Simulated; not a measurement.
# Simulated STM of Pd(100)-c(2x2)-P, top site, part 3 of 3

Aim: Tersoff-Hamann images and vacuum spectra of Pd(100)-c(2x2)-P, top site.

Plane-wave DFT, PBE, built-in PAW (the session's first sound run).

So far. Step 2 (Relaxation): The work function of the upper face is 5.19 eV. Step 3 (Images and spectra): Over the biases and setpoints the corrugation runs from 0.27 to 0.48 Å.

## Step 4: The same run with other settings

Level of this step: plane-wave DFT, PBE, built-in PAW; Tersoff-Hamann images.

A run with a changed input: it repeats the earlier run that gave the images with kpoints.mp_grid.grid from [16, 16, 1] to [4, 4, 1]; its output block differs too.

File input.yaml:

```yaml
crystal:
  lattice:
    - [3.89, 0.0, 0.0]
    - [0.0, 3.89, 0.0]
    - [0.0, 0.0, 25.3437176007]
  atoms:
    - { symbol: Pd, position: [0.0, 0.5, 0.3353888381] }
    - { symbol: Pd, position: [0.5, 0.0, 0.3353888381] }
    - { symbol: Pd, position: [0.0, 0.0, 0.4121336958] }
    - { symbol: Pd, position: [0.5, 0.5, 0.4121336958] }
    - { symbol: Pd, position: [0.0, 0.5, 0.4916361552] }
    - { symbol: Pd, position: [0.5, 0.0, 0.4916361552] }
    - { symbol: Pd, position: [0.0, 0.0, 0.5642947782] }
    - { symbol: Pd, position: [0.5, 0.5, 0.6124924033] }
    - { symbol: P, position: [0.0, 0.0, 0.6481572827] }
kpoints:
  mp_grid: { grid: [4, 4, 1] }
hamiltonian:
  xc: pbe
scf:
  occupations: { method: fermi_dirac, width: 0.05 }
  convergence: { dr2_threshold: 1.0e-09 }
  n_extra_bands: 20
efield:
  axis: 3
  dipole_correction: true
  ramp_position: 0.97
  ramp_width: 0.06
output:
  band_densities: [{ e_range: [-1.0, 0] }, { e_range: [0, 1.0] }]
  write_potential: true
  write_density: true
  volumetric_format: npy
```

Command:

```
dft run input.yaml --threads 4 --pin off --max-ram 6144MiB --backend cpu --events-out ev --progress --plain --runs-dir out
```

Numbers of over 12 decimals in the logs are rounded to 6 here.

What it wrote:

```text
[...]
Crystal: 9 atoms, lattice volume = 383.504 Å³
Basis set: ecut = 420 eV, 7573 PW (Γ)
Bands: 95, of which v1, the nominal top of the filled ones, is band 75 counted from 1 (74 counted from 0)
Symmetry: 8 space group operations
[...]
k-points: 6 of 16
[...]
SCF iter   1: F=—  HF=-56535.667026 eV  |F-HF|=—  |Δ(HF+E_count)|=         —  Δρ=9.70e-3  dr2=4.62e0  ethr=1.77e-3  p=-0.029 e·Å  D=-1.35e-2 V/Å  ΔV_dip=0.34 eV  dr2_dipole=1.61e0  V_vac-E_F(+/−)=5.29/4.95 eV  ⟨swp⟩=9.0  Hψ=2828  notcnv=0  defer=31
[...]
SCF iter  16: F=-56535.598378 eV  HF=-56535.598378 eV  |F-HF|=4.15e-10  |Δ(HF+E_count)|=   5.28e-9  Δρ=1.11e-7  dr2=1.37e-10  ethr=1.00e-12  p=-0.013 e·Å  D=-6.06e-3 V/Å  ΔV_dip=0.15 eV  dr2_dipole=2.85e-12  V_vac-E_F(+/−)=5.23/5.07 eV  ⟨swp⟩=15.3  Hψ=2337  notcnv=0
SCF 1 converged in 16 iterations: F = -56535.598378 eV  dr2 = 1.37e-10
[...]
SCF converged after 16 iterations
Free energy (F): -56535.598378 eV
[...]
Internal energy: -56535.452366 eV  (E = F + TS)
E sigma→0 (E₀):  -56535.525372 eV
Entropy (-TS):   -0.146013 eV (-16.224 meV/atom)
Fermi energy:    3.132039 eV
Dipole field:    D = -0.006066 V/Å  (p = -0.012855 e·Å, saw-weighted, corrected)
Work function:   Φ+ = 5.2251 eV   Φ− = 5.0713 eV
[...]
--- Band table (eV; the first three rows and the last of 6) ---
  k-point 0: bands = [... 71 lower, 3.0884, 3.1000, 3.4938, 3.5726, 3.7569, 4.1020, 4.1229, 4.1229, ... 16 higher]
  k-point 1: bands = [... 71 lower, 2.7051, 2.8666, 2.9801, 3.0693, 3.1430, 3.3048, 4.6652, 4.8370, ... 16 higher]
  k-point 2: bands = [... 71 lower, 2.3604, 2.5714, 2.9156, 2.9878, 3.0638, 3.1484, 4.0824, 4.3949, ... 16 higher]
  k-point 5: bands = [... 71 lower, 2.9631, 3.0196, 3.2828, 3.2828, 4.1484, 4.4971, 4.9805, 5.2716, ... 16 higher]
--- Band densities, each state counted as filled ---
  window                                       electrons  max residual (eV)  cut levels
  e_range: [-1, 0]                             16.500000             4.3e-6           0
  e_range: [0, 1]                               6.500000             1.3e-4           0
```

Wall time 9.1 s (4 threads of Arm Neoverse V1, shared host); peak memory 0.94 GiB; 35 s of CPU time.

| quantity | this run | earlier run | difference |
| --- | --- | --- | --- |
| work function, upper face (eV) | 5.225 | 5.190 | 0.035 |
| work function, lower face (eV) | 5.071 | 5.116 | -0.045 |
| dipole along the normal (e·Å) | -0.01286 | -0.006182 | -0.0067 |
| decay constant at -1 V (Å⁻¹) | 1.331 | 1.348 | -0.017 |
| corrugation at -1 V, setpoint from 3.5 Å (Å) | 0.1258 | 0.4373 | -0.31 |
| decay constant at +1 V (Å⁻¹) | 1.212 | 1.239 | -0.026 |
| corrugation at +1 V, setpoint from 3.5 Å (Å) | 0.3701 | 0.2841 | 0.086 |

What moves beyond 0.01 in its unit (for the dipole 0.5 % and 5e-5 e·Å, for corrugations under 0.1 Å a tenth of their size): dipole along the normal (-0.00667 e·Å), corrugation at -1 V, setpoint from 3.5 Å (-0.311 Å), corrugation at +1 V, setpoint from 3.5 Å (+0.0859 Å), work function, lower face (-0.0448 eV) and work function, upper face (+0.035 eV), among others.

The change shows in the results, which are not taken further.

## Step 5: A changed input: efield.ramp_width = 0.04

Another changed input: it repeats the earlier run that gave the images with efield.ramp_width from 0.06 to 0.04; its output block differs too.

input.yaml, as its differences from that of step 4:

```diff
@@ -16,3 +16,3 @@
 kpoints:
-  mp_grid: { grid: [4, 4, 1] }
+  mp_grid: { grid: [16, 16, 1] }
 hamiltonian:
@@ -27,3 +27,3 @@
   ramp_position: 0.97
-  ramp_width: 0.06
+  ramp_width: 0.04
 output:
```

What it wrote:

```text
[...]
Crystal: 9 atoms, lattice volume = 383.504 Å³
Basis set: ecut = 420 eV, 7573 PW (Γ)
Bands: 95, of which v1, the nominal top of the filled ones, is band 75 counted from 1 (74 counted from 0)
Symmetry: 8 space group operations
[...]
k-points: 45 of 256
[...]
SCF iter   1: F=—  HF=-56535.676351 eV  |F-HF|=—  |Δ(HF+E_count)|=         —  Δρ=6.93e-3  dr2=1.57e0  ethr=1.77e-3  p=-0.029 e·Å  D=-1.35e-2 V/Å  ΔV_dip=0.34 eV  dr2_dipole=4.11e-1  V_vac-E_F(+/−)=5.29/4.95 eV  ⟨swp⟩=8.9  Hψ=21084  notcnv=0  defer=291
[...]
SCF iter  13: F=-56535.645169 eV  HF=-56535.645169 eV  |F-HF|=9.02e-10  |Δ(HF+E_count)|=   3.98e-9  Δρ=2.88e-7  dr2=7.33e-10  ethr=1.00e-12  p=-0.006 e·Å  D=-2.92e-3 V/Å  ΔV_dip=0.07 eV  dr2_dipole=2.48e-11  V_vac-E_F(+/−)=5.19/5.12 eV  ⟨swp⟩=15.8  Hψ=18506  notcnv=0
SCF 1 converged in 13 iterations: F = -56535.645169 eV  dr2 = 7.33e-10
[...]
SCF converged after 13 iterations
Free energy (F): -56535.645169 eV
[...]
Internal energy: -56535.506885 eV  (E = F + TS)
E sigma→0 (E₀):  -56535.576027 eV
Entropy (-TS):   -0.138284 eV (-15.365 meV/atom)
Fermi energy:    3.135676 eV
Dipole field:    D = -0.002919 V/Å  (p = -0.006187 e·Å, saw-weighted, corrected)
Work function:   Φ+ = 5.1901 eV   Φ− = 5.1162 eV
[...]
--- Band table (eV; the first three rows and the last of 45) ---
  k-point 0: bands = [... 71 lower, 3.1131, 3.1216, 3.5294, 3.5452, 3.7863, 4.0665, 4.0665, 4.1014, ... 16 higher]
  k-point 1: bands = [... 71 lower, 3.1010, 3.1112, 3.4349, 3.4865, 3.7121, 3.9335, 4.1283, 4.1650, ... 16 higher]
  k-point 2: bands = [... 71 lower, 3.0871, 3.1059, 3.1723, 3.3409, 3.5477, 3.6212, 4.2594, 4.3289, ... 16 higher]
  k-point 44: bands = [... 71 lower, 2.9914, 3.0351, 3.2673, 3.2673, 4.1503, 4.4504, 4.9917, 5.2956, ... 16 higher]
--- Band densities, each state counted as filled ---
  window                                       electrons  max residual (eV)  cut levels
  e_range: [-1, 0]                             17.062500             4.6e-6           0
  e_range: [0, 1]                               5.515625             4.8e-4           0
```

Elapsed: 72 s, on 4 threads; peak memory 2.1 GiB; 4.7 min of CPU time.

Numbers from this step:

| Property | Result |
| --- | --- |
| dipole along the normal | -0.006187 e·Å |
| step between the vacuum levels | 0.07398 eV |

Tip height over the top atom over a1 and a2. Constant current at the density 1.792e-05 e/Å^3, sample bias -1 V.

Values in Å, 12 rows by 16 columns, each cell a mean:
```
3.71 3.70 3.67 3.63 3.58 3.52 3.46 3.42 3.41 3.43 3.48 3.54 3.60 3.65 3.68 3.70
3.67 3.66 3.64 3.60 3.55 3.49 3.44 3.40 3.39 3.41 3.46 3.51 3.57 3.62 3.65 3.67
3.62 3.61 3.58 3.54 3.50 3.45 3.40 3.37 3.36 3.38 3.42 3.47 3.52 3.56 3.59 3.61
3.54 3.53 3.51 3.48 3.44 3.39 3.36 3.33 3.32 3.34 3.37 3.41 3.45 3.49 3.52 3.54
3.46 3.45 3.44 3.41 3.38 3.34 3.32 3.30 3.29 3.30 3.33 3.36 3.39 3.42 3.44 3.46
3.42 3.41 3.39 3.37 3.34 3.32 3.30 3.28 3.28 3.29 3.31 3.33 3.35 3.38 3.40 3.41
3.43 3.42 3.41 3.38 3.35 3.33 3.30 3.29 3.29 3.29 3.31 3.34 3.37 3.39 3.41 3.43
3.49 3.48 3.47 3.43 3.40 3.36 3.33 3.31 3.31 3.32 3.34 3.38 3.41 3.45 3.47 3.49
3.58 3.57 3.54 3.51 3.46 3.42 3.37 3.35 3.34 3.36 3.39 3.44 3.48 3.53 3.55 3.57
3.65 3.63 3.61 3.57 3.52 3.47 3.42 3.38 3.37 3.39 3.44 3.49 3.54 3.59 3.62 3.64
3.69 3.68 3.66 3.61 3.56 3.51 3.45 3.41 3.40 3.42 3.47 3.53 3.59 3.64 3.67 3.69
3.71 3.70 3.68 3.64 3.58 3.53 3.46 3.42 3.41 3.44 3.49 3.55 3.61 3.66 3.69 3.71
```
Columns: a1 from 0 to 0.963; rows upwards: a2 from 0 to 0.963.

Tip height over the top atom over a1 and a2. Constant current at the density 3.314e-05 e/Å^3, sample bias +1 V.

Values in Å, 12 rows by 16 columns, each cell a mean:
```
3.64 3.63 3.61 3.59 3.55 3.52 3.48 3.46 3.45 3.47 3.50 3.53 3.57 3.60 3.62 3.64
3.62 3.61 3.59 3.57 3.53 3.50 3.47 3.45 3.44 3.45 3.48 3.51 3.55 3.58 3.60 3.61
3.58 3.57 3.56 3.53 3.50 3.47 3.44 3.42 3.42 3.43 3.46 3.48 3.52 3.54 3.56 3.58
3.53 3.52 3.51 3.49 3.47 3.44 3.41 3.40 3.39 3.40 3.42 3.45 3.48 3.50 3.52 3.53
3.48 3.48 3.47 3.45 3.43 3.41 3.39 3.38 3.37 3.38 3.40 3.42 3.44 3.46 3.47 3.48
3.46 3.45 3.44 3.43 3.41 3.39 3.37 3.36 3.36 3.37 3.38 3.40 3.42 3.44 3.45 3.46
3.47 3.46 3.45 3.43 3.42 3.40 3.38 3.37 3.37 3.37 3.39 3.40 3.42 3.44 3.46 3.46
3.50 3.50 3.48 3.47 3.44 3.42 3.40 3.38 3.38 3.39 3.41 3.43 3.45 3.47 3.49 3.50
3.55 3.55 3.53 3.51 3.48 3.45 3.43 3.41 3.41 3.42 3.44 3.47 3.49 3.52 3.54 3.55
3.60 3.59 3.57 3.55 3.52 3.49 3.46 3.43 3.43 3.44 3.47 3.50 3.53 3.56 3.58 3.59
3.63 3.62 3.60 3.58 3.54 3.51 3.48 3.45 3.45 3.46 3.49 3.52 3.56 3.59 3.61 3.63
3.64 3.64 3.62 3.59 3.56 3.52 3.49 3.46 3.46 3.47 3.50 3.54 3.57 3.60 3.63 3.64
```
Columns: a1 from 0 to 0.963; rows upwards: a2 from 0 to 0.963.

| quantity | this run | earlier run | difference |
| --- | --- | --- | --- |
| work function, upper face (eV) | 5.190 | 5.190 | 2.3e-5 |
| work function, lower face (eV) | 5.116 | 5.116 | -2.5e-5 |
| dipole along the normal (e·Å) | -0.006187 | -0.006182 | -4.7e-6 |
| decay constant at -1 V (Å⁻¹) | 1.348 | 1.348 | 8.0e-7 |
| corrugation at -1 V, setpoint from 3.5 Å (Å) | 0.4373 | 0.4373 | -1.3e-7 |
| decay constant at +1 V (Å⁻¹) | 1.239 | 1.239 | 6.7e-6 |
| corrugation at +1 V, setpoint from 3.5 Å (Å) | 0.2842 | 0.2841 | 2.7e-5 |

Nothing in the table moves by 0.01 in its unit (for the dipole 0.5 % and 5e-5 e·Å).

## Step 6: Summary of results

```yaml
work_function: 5.19 eV
filled_states_sample_bias_minus_0p3_v_setpoint_the_mean_density_at_3p5_a: corrugation 0.46 Å, highest over P
filled_states_sample_bias_minus_1_v_setpoint_the_mean_density_at_3p5_a: corrugation 0.44 Å, highest over P
filled_states_sample_bias_minus_2_v_setpoint_the_mean_density_at_3p5_a: corrugation 0.32 Å, highest over P
empty_states_sample_bias_plus_0p3_v_setpoint_the_mean_density_at_3p5_a: corrugation 0.27 Å, highest over P
empty_states_sample_bias_plus_1_v_setpoint_the_mean_density_at_3p5_a: corrugation 0.28 Å, highest over P
empty_states_sample_bias_plus_2_v_setpoint_the_mean_density_at_3p5_a: corrugation 0.48 Å, highest over P
```

The bright spots lie over P in the filled states and over P in the empty states, with corrugations from 0.27 to 0.48 Å. Between 3 and 5 Å the density falls as exp(−2κz) with κ from 1.15 to 1.39 Å⁻¹, so the current drops by a factor of 10 to 16 per ångström. The Tersoff-Hamann model takes an s-wave tip and leaves out forces between tip and sample. The in-plane cell was held at the value typed in, not relaxed. Spin-orbit coupling is left out, which matters for the bands of elements this heavy.

[Logs are printed without paths, hosts, clocks, repeated set-up lines and the standing remarks that a program may print on its own settings, such as how far it seeks lower states.]

[Hosts, paths, dates, database ids (printed as entryN), source tags and the programs' standing remarks are cut or masked in the printed files.]
